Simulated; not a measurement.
# Simulated STM of V(100)-c(2x2)-Na, hollow site, part 3 of 3

Aim: Tersoff-Hamann images and vacuum spectra of V(100)-c(2x2)-Na, hollow site.

Plane-wave DFT, PBE, built-in PAW (the session's first sound run).

So far, work function, upper face (eV): step 2 (relaxation) 2.29; step 3 (images and spectra) 2.28.

### 4. A changed input

Level of this step: plane-wave DFT, PBE, built-in PAW; Tersoff-Hamann images.

A run with a changed input: it repeats the earlier run that gave the images with kpoints.mp_grid.grid from [14, 14, 1] to [4, 4, 1]; its output block differs too.

Contents of input.yaml:

```yaml
crystal:
  lattice:
    - [4.2709249584, 0.0, 0.0]
    - [0.0, 4.2709249584, 0.0]
    - [0.0, 0.0, 25.4941686984]
  atoms:
    - { symbol: V, position: [0.0, 0.0, 0.3334095769] }
    - { symbol: V, position: [0.5, 0.5, 0.3334095769] }
    - { symbol: V, position: [0.0, 0.5, 0.3926388077] }
    - { symbol: V, position: [0.5, 0.0, 0.3926388077] }
    - { symbol: V, position: [0.0, 0.0, 0.4499213821] }
    - { symbol: V, position: [0.5, 0.5, 0.4499213821] }
    - { symbol: V, position: [0.0, 0.5, 0.5096596704] }
    - { symbol: V, position: [0.5, 0.0, 0.5100969323] }
    - { symbol: V, position: [0.0, 0.0, 0.5598712488] }
    - { symbol: V, position: [0.5, 0.5, 0.5598712488] }
    - { symbol: Na, position: [0.5, 0.0, 0.6591277303] }
kpoints:
  mp_grid: { grid: [4, 4, 1] }
hamiltonian:
  xc: pbe
scf:
  occupations: { method: fermi_dirac, width: 0.05 }
  convergence: { dr2_threshold: 1.0e-09 }
  n_extra_bands: 23
efield:
  axis: 3
  dipole_correction: true
  ramp_position: 0.97
  ramp_width: 0.06
output:
  band_densities: [{ e_range: [-0.5, 0] }, { e_range: [0, 0.5] }]
  write_potential: true
  write_density: true
  volumetric_format: npy
```

The run is started by

```console
$ dft run input.yaml --threads 4 --pin off --max-ram 6144MiB --backend cpu --events-out ev --progress --plain --runs-dir out
```

Numbers of over 12 decimals in the logs are rounded to 6 here.

Output:

```text
[...]
Crystal: 11 atoms, lattice volume = 465.034 Å³
Basis set: ecut = 420 eV, 9029 PW (Γ)
Bands: 93, of which v1, the nominal top of the filled ones, is band 70 counted from 1 (69 counted from 0)
Symmetry: 8 space group operations
[...]
k-points: 6 of 16
[...]
SCF iter   1: F=—  HF=-30605.242614 eV  |F-HF|=—  |Δ(HF+E_count)|=         —  Δρ=1.49e-2  dr2=7.24e0  ethr=1.77e-3  p=0.210 e·Å  D=8.17e-2 V/Å  ΔV_dip=-2.08 eV  dr2_dipole=2.49e0  V_vac-E_F(+/−)=1.78/3.86 eV  ⟨swp⟩=8.2  Hψ=2292  notcnv=0  defer=13
[...]
SCF iter  13: F=-30605.148976 eV  HF=-30605.148976 eV  |F-HF|=8.00e-11  |Δ(HF+E_count)|=   1.98e-9  Δρ=2.52e-7  dr2=5.03e-10  ethr=1.00e-12  p=0.169 e·Å  D=6.57e-2 V/Å  ΔV_dip=-1.67 eV  dr2_dipole=7.74e-11  V_vac-E_F(+/−)=2.18/3.85 eV  ⟨swp⟩=12.0  Hψ=2045  notcnv=0
SCF 1 converged in 13 iterations: F = -30605.148976 eV  dr2 = 5.03e-10
[...]
SCF converged after 13 iterations
Free energy (F): -30605.148976 eV
[...]
Internal energy: -30605.001944 eV  (E = F + TS)
E sigma→0 (E₀):  -30605.075460 eV
Entropy (-TS):   -0.147031 eV (-13.366 meV/atom)
Fermi energy:    3.192660 eV
Dipole field:    D = 0.065685 V/Å  (p = 0.168806 e·Å, saw-weighted, corrected)
Work function:   Φ+ = 2.1769 eV   Φ− = 3.8515 eV
[...]
--- Band table (eV; the first three rows and the last of 6) ---
  k-point 0: bands = [... 66 lower, 3.1870, 3.3501, 3.4222, 3.4222, 3.5698, 3.5698, 3.7965, 3.7965, ... 19 higher]
  k-point 1: bands = [... 66 lower, 2.7702, 2.9036, 3.0035, 3.1957, 3.4465, 3.4941, 3.6257, 3.7075, ... 19 higher]
  k-point 2: bands = [... 66 lower, 2.5227, 2.5373, 2.6865, 2.6887, 3.2911, 3.3358, 3.4521, 3.4533, ... 19 higher]
  k-point 5: bands = [... 66 lower, 2.8433, 2.8433, 2.8893, 2.8893, 3.5365, 3.5981, 3.7933, 3.7933, ... 19 higher]
--- Band densities, each state counted as filled ---
  window                                       electrons  max residual (eV)  cut levels
  e_range: [-0.5, 0]                            6.250000             4.6e-6           0
  e_range: [0, 0.5]                             8.875000             1.6e-5           0
```

It took 7.1 s on 4 threads of Intel Xeon Platinum 8559C (Emerald Rapids), shared host; peak memory 1.2 GiB; 23 s of CPU time.

```tsv
quantity	this run	earlier run	difference
work function, upper face (eV)	2.177	2.280	-0.10
work function, lower face (eV)	3.852	3.867	-0.016
dipole along the normal (e·Å)	0.1688	0.1600	0.0088
decay constant at -0.5 V (Å⁻¹)	0.7852	0.8096	-0.024
corrugation at -0.5 V, setpoint from 3.5 Å (Å)	0.2050	0.2053	-2.3e-4
decay constant at +0.5 V (Å⁻¹)	0.7759	0.7371	0.039
corrugation at +0.5 V, setpoint from 3.5 Å (Å)	0.2274	0.2503	-0.023
```

What moves beyond 0.01 in its unit (for the dipole 0.5 % and 5e-5 e·Å, for corrugations under 0.1 Å a tenth of their size): dipole along the normal (+0.00882 e·Å), work function, upper face (-0.103 eV), decay constant at +0.5 V (+0.0388 Å⁻¹), decay constant at -0.5 V (-0.0244 Å⁻¹) and corrugation at +0.5 V, setpoint from 3.5 Å (-0.0229 Å), among others.

The change shows in the results, which are not taken further.

### 5. Varying the input: crystal.symmetry = {"detect": false}

Another changed input: it repeats the earlier run that gave the images with crystal.symmetry to detect: false; its output block differs too.

Edit input.yaml of step 4 so:

```diff
@@ -17,4 +17,5 @@
     - { symbol: Na, position: [0.5, 0.0, 0.6591277303] }
+  symmetry: { detect: false }
 kpoints:
-  mp_grid: { grid: [4, 4, 1] }
+  mp_grid: { grid: [14, 14, 1] }
 hamiltonian:
```

Output:

```text
[...]
Crystal: 11 atoms, lattice volume = 465.034 Å³
Basis set: ecut = 420 eV, 9029 PW (Γ)
Bands: 93, of which v1, the nominal top of the filled ones, is band 70 counted from 1 (69 counted from 0)
Symmetry: 1 space group operations
k-points: 100 of 196 (time reversal used)
[...]
SCF iter   1: F=—  HF=-30605.334855 eV  |F-HF|=—  |Δ(HF+E_count)|=         —  Δρ=1.44e-2  dr2=6.81e0  ethr=1.77e-3  p=0.210 e·Å  D=8.17e-2 V/Å  ΔV_dip=-2.08 eV  dr2_dipole=2.36e0  V_vac-E_F(+/−)=1.81/3.89 eV  ⟨swp⟩=8.3  Hψ=37946  notcnv=0  defer=125
[...]
SCF iter  12: F=-30605.225904 eV  HF=-30605.225904 eV  |F-HF|=7.24e-10  |Δ(HF+E_count)|=   7.24e-9  Δρ=2.00e-7  dr2=3.15e-10  ethr=1.00e-12  p=0.160 e·Å  D=6.23e-2 V/Å  ΔV_dip=-1.59 eV  dr2_dipole=4.01e-11  V_vac-E_F(+/−)=2.28/3.87 eV  ⟨swp⟩=13.4  Hψ=29635  notcnv=0
SCF 1 converged in 12 iterations: F = -30605.225904 eV  dr2 = 3.15e-10
[...]
SCF converged after 12 iterations
Free energy (F): -30605.225904 eV
[...]
Internal energy: -30605.112727 eV  (E = F + TS)
E sigma→0 (E₀):  -30605.169315 eV
Entropy (-TS):   -0.113177 eV (-10.289 meV/atom)
Fermi energy:    3.146640 eV
Dipole field:    D = 0.062253 V/Å  (p = 0.159987 e·Å, saw-weighted, corrected)
Work function:   Φ+ = 2.2800 eV   Φ− = 3.8671 eV
[...]
--- Band table (eV; the first three rows and the last of 100) ---
  k-point 0: bands = [... 66 lower, 3.1538, 3.3209, 3.3819, 3.3819, 3.5409, 3.5409, 3.7710, 3.7710, ... 19 higher]
  k-point 1: bands = [... 66 lower, 3.1319, 3.2144, 3.3577, 3.4317, 3.4805, 3.4987, 3.6836, 3.7184, ... 19 higher]
  k-point 2: bands = [... 66 lower, 3.0164, 3.0723, 3.2402, 3.3413, 3.4473, 3.5153, 3.6685, 3.6743, ... 19 higher]
  k-point 99: bands = [... 66 lower, 2.8125, 2.8125, 2.8550, 2.8550, 3.4995, 3.5673, 3.7587, 3.7587, ... 19 higher]
--- Band densities, each state counted as filled ---
  window                                       electrons  max residual (eV)  cut levels
  e_range: [-0.5, 0]                            7.765306             5.0e-6           0
  e_range: [0, 0.5]                             8.367347             9.8e-5           0
```

Elapsed: 95 s, on 4 threads; peak memory 4.3 GiB; 6.3 min of CPU time.

Tip height over the top atom over a1 and a2. Constant current at the density 1.297e-04 e/Å^3, sample bias -0.5 V.

Ten even steps from '0' (3.39 Å) to '9' (3.59 Å), each cell a mean:
```
555566677889999999998877666555
445556677888999999988877665554
444555667788899999888776655544
334445566778888888887766554443
333344556677778887777665544333
222333445566777777766554433322
111223344556666666665544332211
111122334455566666555443322111
000111223444555555544432211100
000011223344455555444332211000
000001123344455555444332110000
000011223344455555444332211000
000011223344555555544332211000
001112233445556665554433221110
111222344555666666655544322211
222233445566677777666554433222
333334455667777777776655443333
333445566777888888877766554433
444455667788889998888776655444
445556677888999999988877665554
555556677889999999998877665555
555566677889999999998877666555
```
Columns: a1 from 0 to 0.967; rows upwards: a2 from 0 to 0.967.

Tip height over the top atom over a1 and a2. Constant current at the density 1.782e-04 e/Å^3, sample bias +0.5 V.

Ten even steps from '0' (3.36 Å) to '9' (3.61 Å), each cell a mean:
```
555566677889999999998877666555
555556677888999999988877665555
444555667788899999888776655544
344445566778888888887766554444
333344556677788888777665544333
222333445566777777766554433322
112223344556666666665544332221
111122334455566666555443322111
000111233445555555554433211100
000011223344555555544332211000
000001223344455555444332210000
000011223344555555544332211000
000011223444555555544432211000
001112233445556665554433221110
111223344555666666655544332211
222233445566677777666554433222
333344455667777877776655444333
334445566777888888877766554443
444455667788889998888776655444
445556677888999999988877665554
555566677889999999998877666555
555566778889999999998887766555
```
Columns: a1 from 0 to 0.967; rows upwards: a2 from 0 to 0.967.

```tsv
quantity	this run	earlier run	difference
work function, upper face (eV)	2.280	2.280	-1.4e-8
work function, lower face (eV)	3.867	3.867	-1.9e-6
dipole along the normal (e·Å)	0.1600	0.1600	-1.9e-7
decay constant at -0.5 V (Å⁻¹)	0.8096	0.8096	-1.5e-7
corrugation at -0.5 V, setpoint from 3.5 Å (Å)	0.2053	0.2053	6.9e-8
decay constant at +0.5 V (Å⁻¹)	0.7371	0.7371	2.4e-6
corrugation at +0.5 V, setpoint from 3.5 Å (Å)	0.2503	0.2503	-4.8e-7
```

Nothing in the table moves by 0.01 in its unit (for the dipole 0.5 % and 5e-5 e·Å).

### 6. Summary of results

```json
{"work function": "2.28 eV", "filled states, sample bias -0.1 V, setpoint the mean density at 3.5 Å": "corrugation 0.24 Å, highest over Na", "filled states, sample bias -0.5 V, setpoint the mean density at 3.5 Å": "corrugation 0.21 Å, highest over Na", "filled states, sample bias -1 V, setpoint the mean density at 3.5 Å": "corrugation 0.20 Å, highest over Na", "empty states, sample bias +0.1 V, setpoint the mean density at 3.5 Å": "corrugation 0.23 Å, highest over Na", "empty states, sample bias +0.5 V, setpoint the mean density at 3.5 Å": "corrugation 0.25 Å, highest over Na", "empty states, sample bias +1 V, setpoint the mean density at 3.5 Å": "corrugation 0.25 Å, highest over Na"}
```

What this shows: The bright spots lie over Na in the filled states and over Na in the empty states, with corrugations from 0.20 to 0.25 Å. Between 3 and 5 Å the density falls as exp(−2κz) with κ from 0.55 to 0.83 Å⁻¹, so the current drops by a factor of 3.0 to 5.2 per ångström. Windows of 0.1 eV or less hold few states of the mesh, so their images are sensitive to sampling. The Tersoff-Hamann model takes an s-wave tip and leaves out forces between tip and sample. The in-plane cell was held at the value typed in, not relaxed. The main runs have no spin polarisation; a magnetic state could lie lower and would change these results.

[Logs are printed without paths, hosts, clocks, repeated set-up lines and the standing remarks that a program may print on its own settings, such as how far it seeks lower states.]

[Hosts, paths, dates, database ids (printed as entryN), source tags and the programs' standing remarks are cut or masked in the printed files.]
